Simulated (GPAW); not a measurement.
# black arsenene monolayer: dipole along the normal against field, fitted and tested on a withheld row

System: black arsenene monolayer, 4 As in the cell. Cell as run: a = 4.751, b = 3.687, c = 20.404 Å, angles 90.0, 90.0, 90.0°, 4 atoms. From the study “Screening of a field by black arsenene monolayer”.

Method: GPAW, PAW setups; layer in a repeated cell with vacuum, relaxation of atoms and in-plane cell; induced dipole against applied field (GPAW 26.7.0). Settings shared by all rows: cutoff 400 eV. The levels nearest the Fermi level on the mesh lie 0.854 eV apart, so the slab is gapped there: the smearing puts the Fermi level inside the gap, and from either face the ionisation energy is the work function plus 0.45 eV. Both are Kohn-Sham levels on the mesh, and semilocal gaps are too small, so the affinity tends to come out too large and the ionisation energy too small. The layer's cell and atoms come from the relaxation; spin-orbit coupling and temperature are left out.

Computed values, one withheld:

```tsv
field (V/Å)	dipole along the normal (e·Å)
-0.2	-0.0969
-0.1	?
-0.05	-0.0242
0	-0.0003
0.05	0.0242
0.1	0.0485
0.2	0.0969
0.3	0.1454
```

Q: What dipole along the normal should the row at field = -0.1 V/Å hold? Fit a suitable law to the other rows.

**Law.** In a weak field the induced dipole is proportional to the field, so the points should lie on a straight line whose intercept is the permanent dipole. In symbols, p = c0 + c1 F, with dipole along the normal in e·Å.

**Fit.** Least squares on 7 rows: the means are 0.0571429 for F and 0.0276571 for the value; the sums about the means are Sxx = 0.162143 and Sxy = 0.0785871. So c1 = Sxy/Sxx = 0.484678 and c0 = 0.0276571 − c1 × 0.0571429 = -3.8767e-5.

```tsv
field (V/Å)	computed	fit	computed − fit
-0.2	-0.0969	-0.09697	0.00007
-0.05	-0.0242	-0.02427	0.00007
0	-0.0003	-0.00004	-0.00026
0.05	0.0242	0.02420	0.00000
0.1	0.0485	0.04843	0.00007
0.2	0.0969	0.09690	0.00000
0.3	0.1454	0.14536	0.00004
```

The slope, 0.485 e Å²/V, is the response of the cell; times 14.40 eV Å it is a polarisability volume α of 6.98 Å³. Over the cell's area of 17.52 Å², 4πα/A = 5.01 Å, which in a slab model is d (1 − 1/ε).

**Prediction.** At field = -0.1 V/Å the law predicts -0.04851 e·Å. The computed value is -0.0485 e·Å, within one unit of its last digit of the prediction. The row lies between fitted rows, so this is an interpolation. The miss is of the size of the rounding of the printed values.

Measured cost of this study's runs, whether or not they are used above (GPAW, whole script, PBE, As, 4 atoms, k-mesh 6×8, cutoff 400 eV): 8 runs, 24 to 36 s each, on 1 thread of Arm Neoverse V2, shared host.

[Logs are printed without paths, hosts, clocks, repeated set-up lines and the standing remarks that a program may print on its own settings, such as how far it seeks lower states.]

[Hosts, paths, dates, database ids (printed as entryN), source tags and the programs' standing remarks are cut or masked in the printed files.]
